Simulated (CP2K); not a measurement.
# Inner-shell spectrum of benzoic acid, part 2 of 3

Where do the core excitations of benzoic acid lie (C K edge), and which settings decide that?

CP2K 2026.2; core excitations of benzoic acid by linear-response TDDFT with core-valence separation.

So far. Step 2 (Geometry): The optimisation converged. Bond lengths (Å): O1–C2 1.377, C2–O3 1.224, C2–C4 1.485, C4–C5 1.405, C4–C9 1.404, C5–C6 1.395, C6–C7 1.399, C7–C8 1.399, C8–C9 1.394, O–H 0.979, C–H 1.088 to 1.090.

## (4) GW2X correction, C K edge

Level of this step: core excitations by linear-response TDDFT with core-valence separation, all-electron GAPW, PBEh(45%), GW2X correction of the core level (CP2K).

Changed: GW2X switched on. The orbitals of the earlier run with this functional and basis are copied in, so most of the SCF is skipped.

The input, run.inp:

```
&GLOBAL
  PROJECT mol
  RUN_TYPE ENERGY
  PRINT_LEVEL LOW
  PREFERRED_DIAG_LIBRARY SCALAPACK
&END GLOBAL
&FORCE_EVAL
  &DFT
    BASIS_SET_FILE_NAME EMSL_BASIS_SETS
    POTENTIAL_FILE_NAME POTENTIAL
    AUTO_BASIS RI_XAS MEDIUM
    CHARGE 0
    &MGRID
      CUTOFF 300
      REL_CUTOFF 50
      NGRIDS 5
    &END MGRID
    &QS
      METHOD GAPW
    &END QS
    &POISSON
      PERIODIC NONE
      PSOLVER WAVELET
    &END POISSON
    &SCF
      SCF_GUESS RESTART
      EPS_SCF 1.0E-07
      MAX_SCF 60
    &END SCF
    &XC
      &XC_FUNCTIONAL
        &HYB_GGA_XC_PBEH
          _BETA 0.45
        &END HYB_GGA_XC_PBEH
      &END XC_FUNCTIONAL
      &HF
        FRACTION 0.45
        &MEMORY
          MAX_MEMORY 6000
        &END MEMORY
      &END HF
    &END XC
    &XAS_TDP
      &DONOR_STATES
        DEFINE_EXCITED BY_INDEX
        ATOM_LIST 2 4 5 6 7
        STATE_TYPES 1s 1s 1s 1s 1s
        N_SEARCH 9
        LOCALIZE
      &END DONOR_STATES
      TAMM_DANCOFF T
      N_EXCITED 30
      GRID C 150 200
      &KERNEL
        RI_REGION 3
        &XC_FUNCTIONAL
          &HYB_GGA_XC_PBEH
            _BETA 0.45
          &END HYB_GGA_XC_PBEH
        &END XC_FUNCTIONAL
        &EXACT_EXCHANGE
          FRACTION 0.45
        &END EXACT_EXCHANGE
      &END KERNEL
      &GW2X
      &END GW2X
    &END XAS_TDP
    &LOCALIZE
    &END LOCALIZE
  &END DFT
  &SUBSYS
    &CELL
      ABC 15 15 15
      PERIODIC NONE
    &END CELL
    &TOPOLOGY
      &CENTER_COORDINATES
      &END CENTER_COORDINATES
    &END TOPOLOGY
    &COORD
      O     2.754931   -0.884272    0.010375
      C     2.073641    0.311412   -0.029649
      O     2.662117    1.384088   -0.076896
      C     0.599395    0.131764   -0.007162
      C     0.009992   -1.142663    0.029529
      C    -1.379431   -1.265290    0.041569
      C    -2.184947   -0.121768    0.020452
      C    -1.599749    1.149057   -0.012654
      C    -0.211625    1.277396   -0.026379
      H     3.700313   -0.629905   -0.013634
      H     0.642890   -2.027336    0.046095
      H    -1.835527   -2.254718    0.069632
      H    -3.270472   -0.221842    0.029269
      H    -2.228660    2.038837   -0.026477
      H     0.267132    2.255241   -0.054069
    &END COORD
    &KIND O
      BASIS_SET aug-cc-pVDZ
      POTENTIAL ALL
    &END KIND
    &KIND C
      BASIS_SET aug-cc-pVDZ
      POTENTIAL ALL
    &END KIND
    &KIND H
      BASIS_SET aug-cc-pVDZ
      POTENTIAL ALL
    &END KIND
  &END SUBSYS
&END FORCE_EVAL
```

Started as:

```console
$ OMP_NUM_THREADS=2 cp2k.psmp -i run.inp -o run.out
```

Numbers of over 12 decimals in the logs are rounded to 6 here.

What it wrote:

```text
 [... SCF ...]
 Total energy:                                              -420.429970
 [...]
  # Start of calculations for donor state of type 1s for atom   5 of kind C
    The following localized MO(s) have been associated with the donor state(s)
    based on the overlap with the components of a minimal STO basis:
                                             Spin   MO index     overlap(sum)
                                                1          6          0.97201
    The next best overlap for spin 1 is 0.00000 for MO with index    1
    Mulliken population analysis retricted to the associated MO(s) yields:
                                                  Spin  MO index     charge
                                                     1         6      0.970
    - GW2X correction for donor MO with spin  1 and MO index    6:
                             iteration                convergence (eV)
                                     1                       11.050968
                                     2                        2.237449
                                     3                        0.034198
                                     4                        0.000007
      Final GW2X shift for this donor MO (eV):   5.782917
    Calculations done:
    First singlet XAS excitation energy (eV):                286.777106
    Ionization potentials for XPS (GW2X):                    292.393142
  # Start of calculations for donor state of type 1s for atom   6 of kind C
    The following localized MO(s) have been associated with the donor state(s)
    based on the overlap with the components of a minimal STO basis:
                                             Spin   MO index     overlap(sum)
                                                1          8          0.97407
    The next best overlap for spin 1 is 0.00000 for MO with index    1
    Mulliken population analysis retricted to the associated MO(s) yields:
                                                  Spin  MO index     charge
                                                     1         8      0.972
    - GW2X correction for donor MO with spin  1 and MO index    8:
                             iteration                convergence (eV)
[...]
Final GW2X shift for this donor MO (eV):   5.841574
    Calculations done:
    First singlet XAS excitation energy (eV):                287.268858
    Ionization potentials for XPS (GW2X):                    292.319572
  # Computing the RI 3-center Exchange integrals for batch    2(/   3) of 1 atoms of kind: C
  # Start of calculations for donor state of type 1s for atom   7 of kind C
    The following localized MO(s) have been associated with the donor state(s)
    based on the overlap with the components of a minimal STO basis:
                                             Spin   MO index     overlap(sum)
[...]
The next best overlap for spin 1 is 0.00000 for MO with index    1
    Mulliken population analysis retricted to the associated MO(s) yields:
                                                  Spin  MO index     charge
[...]
- GW2X correction for donor MO with spin  1 and MO index    5:
                             iteration                convergence (eV)
[...]
Final GW2X shift for this donor MO (eV):   5.755008
    Calculations done:
    First singlet XAS excitation energy (eV):                286.791071
    Ionization potentials for XPS (GW2X):                    292.382339
  # Computing the RI 3-center Exchange integrals for batch    3(/   3) of 2 atoms of kind: C
  # Start of calculations for donor state of type 1s for atom   2 of kind C
    The following localized MO(s) have been associated with the donor state(s)
    based on the overlap with the components of a minimal STO basis:
                                             Spin   MO index     overlap(sum)
[...]
The next best overlap for spin 1 is 0.00000 for MO with index    1
    Mulliken population analysis retricted to the associated MO(s) yields:
                                                  Spin  MO index     charge
[...]
- GW2X correction for donor MO with spin  1 and MO index    3:
                             iteration                convergence (eV)
[...]
Final GW2X shift for this donor MO (eV):   6.577063
    Calculations done:
    First singlet XAS excitation energy (eV):                289.906817
    Ionization potentials for XPS (GW2X):                    296.570128
  # Start of calculations for donor state of type 1s for atom   4 of kind C
    The following localized MO(s) have been associated with the donor state(s)
    based on the overlap with the components of a minimal STO basis:
                                             Spin   MO index     overlap(sum)
                                                1          4          0.97476
    The next best overlap for spin 1 is 0.00000 for MO with index    1
    Mulliken population analysis retricted to the associated MO(s) yields:
                                                  Spin  MO index     charge
                                                     1         4      0.973
    - GW2X correction for donor MO with spin  1 and MO index    4:
                             iteration                convergence (eV)
[...]
3                        0.030448
                                     4                        0.000005
      Final GW2X shift for this donor MO (eV):   5.552097
    Calculations done:
    First singlet XAS excitation energy (eV):                286.916099
    Ionization potentials for XPS (GW2X):                    292.324531
  !===========================================================================!
  !     End of TDDFPT driven X-rays absorption spectroscopy calculations      !
  !===========================================================================!
 ENERGY| Total FORCE_EVAL ( QS ) energy [hartree]           -418.355402
```

It took 67 s on 2 threads of Intel Xeon 6975P-C (Granite Rapids), shared host; peak memory 4.2 GiB.

The closing ENERGY line (-418.355 Ha) differs from the SCF total energy (-420.430 Ha); it is printed after the GW2X step and isn't used here.

Against PBEh(45%) in aug-cc-pVDZ, the leading lines move by +6.58 eV (C2, to 289.91), +5.56 eV (C4, to 286.92), +5.79 eV (C5, to 286.78), +5.84 eV (C6, to 287.27) and +5.75 eV (C7, to 286.79).

```tsv
atom	GW2X shift (eV)	core ionisation energy (eV)	leading line (eV)	term value (eV)
C2	6.58	296.57	289.91	6.66
C4	5.55	292.32	286.92	5.40
C5	5.78	292.39	286.78	5.61
C6	5.84	292.32	287.27	5.05
C7	5.76	292.38	286.79	5.59
```

## (5) Another functional, C K edge

Changed: functional from PBEh(45%) to PBE0.

The input, run.inp:

```
&GLOBAL
  PROJECT mol
  RUN_TYPE ENERGY
  PRINT_LEVEL LOW
  PREFERRED_DIAG_LIBRARY SCALAPACK
&END GLOBAL
&FORCE_EVAL
  &DFT
    BASIS_SET_FILE_NAME EMSL_BASIS_SETS
    POTENTIAL_FILE_NAME POTENTIAL
    AUTO_BASIS RI_XAS MEDIUM
    CHARGE 0
    &MGRID
      CUTOFF 300
      REL_CUTOFF 50
      NGRIDS 5
    &END MGRID
    &QS
      METHOD GAPW
    &END QS
    &POISSON
      PERIODIC NONE
      PSOLVER WAVELET
    &END POISSON
    &SCF
      SCF_GUESS ATOMIC
      EPS_SCF 1.0E-07
      MAX_SCF 60
    &END SCF
    &XC
      &XC_FUNCTIONAL
        &HYB_GGA_XC_PBEH
        &END HYB_GGA_XC_PBEH
      &END XC_FUNCTIONAL
      &HF
        FRACTION 0.25
        &MEMORY
          MAX_MEMORY 6000
        &END MEMORY
      &END HF
    &END XC
    &XAS_TDP
      &DONOR_STATES
        DEFINE_EXCITED BY_INDEX
        ATOM_LIST 2 4 5 6 7
        STATE_TYPES 1s 1s 1s 1s 1s
        N_SEARCH 9
        LOCALIZE
      &END DONOR_STATES
      TAMM_DANCOFF T
      N_EXCITED 30
      GRID C 150 200
      &KERNEL
        RI_REGION 3
        &XC_FUNCTIONAL
          &HYB_GGA_XC_PBEH
          &END HYB_GGA_XC_PBEH
        &END XC_FUNCTIONAL
        &EXACT_EXCHANGE
          FRACTION 0.25
        &END EXACT_EXCHANGE
      &END KERNEL
    &END XAS_TDP
    &LOCALIZE
    &END LOCALIZE
  &END DFT
  &SUBSYS
    &CELL
      ABC 15 15 15
      PERIODIC NONE
    &END CELL
    &TOPOLOGY
      &CENTER_COORDINATES
      &END CENTER_COORDINATES
    &END TOPOLOGY
    &COORD
      O     2.754931   -0.884272    0.010375
      C     2.073641    0.311412   -0.029649
      O     2.662117    1.384088   -0.076896
      C     0.599395    0.131764   -0.007162
      C     0.009992   -1.142663    0.029529
      C    -1.379431   -1.265290    0.041569
      C    -2.184947   -0.121768    0.020452
      C    -1.599749    1.149057   -0.012654
      C    -0.211625    1.277396   -0.026379
      H     3.700313   -0.629905   -0.013634
      H     0.642890   -2.027336    0.046095
      H    -1.835527   -2.254718    0.069632
      H    -3.270472   -0.221842    0.029269
      H    -2.228660    2.038837   -0.026477
      H     0.267132    2.255241   -0.054069
    &END COORD
    &KIND O
      BASIS_SET aug-cc-pVDZ
      POTENTIAL ALL
    &END KIND
    &KIND C
      BASIS_SET aug-cc-pVDZ
      POTENTIAL ALL
    &END KIND
    &KIND H
      BASIS_SET aug-cc-pVDZ
      POTENTIAL ALL
    &END KIND
  &END SUBSYS
&END FORCE_EVAL
```

What it wrote:

```text
 [... SCF ...]
 Total energy:                                              -420.407100
 [...]
  # Start of calculations for donor state of type 1s for atom   5 of kind C
    The following localized MO(s) have been associated with the donor state(s)
    based on the overlap with the components of a minimal STO basis:
                                             Spin   MO index     overlap(sum)
                                                1          6          0.96591
[...]
Mulliken population analysis retricted to the associated MO(s) yields:
                                                  Spin  MO index     charge
                                                     1         4      0.966
    Calculations done:
    First singlet XAS excitation energy (eV):                275.411169
  !===========================================================================!
  !     End of TDDFPT driven X-rays absorption spectroscopy calculations      !
  !===========================================================================!
 ENERGY| Total FORCE_EVAL ( QS ) energy [hartree]           -420.407100
```

It took 2.7 min on 2 threads; peak memory 3.9 GiB; 4.8 min of CPU time.

Against PBEh(45%) in aug-cc-pVDZ, the leading lines move by -5.31 eV (C2, to 278.02), -5.95 eV (C4, to 275.41), -5.70 eV (C5, to 275.29), -5.80 eV (C6, to 275.63) and -5.72 eV (C7, to 275.32); the strength of C2's goes from 0.0679 to 0.0457. The next line of C2 over the strength cut lies 3.24 eV higher, against 4.78.

(Part 2 of 3 ends here.)

[Banner, clock and machine lines of the logs are left out without a mark of their own.]

[Logs are printed without paths, hosts, clocks, repeated set-up lines and the standing remarks that a program may print on its own settings, such as how far it seeks lower states.]

[Hosts, paths, dates, database ids (printed as entryN), source tags and the programs' standing remarks are cut or masked in the printed files.]
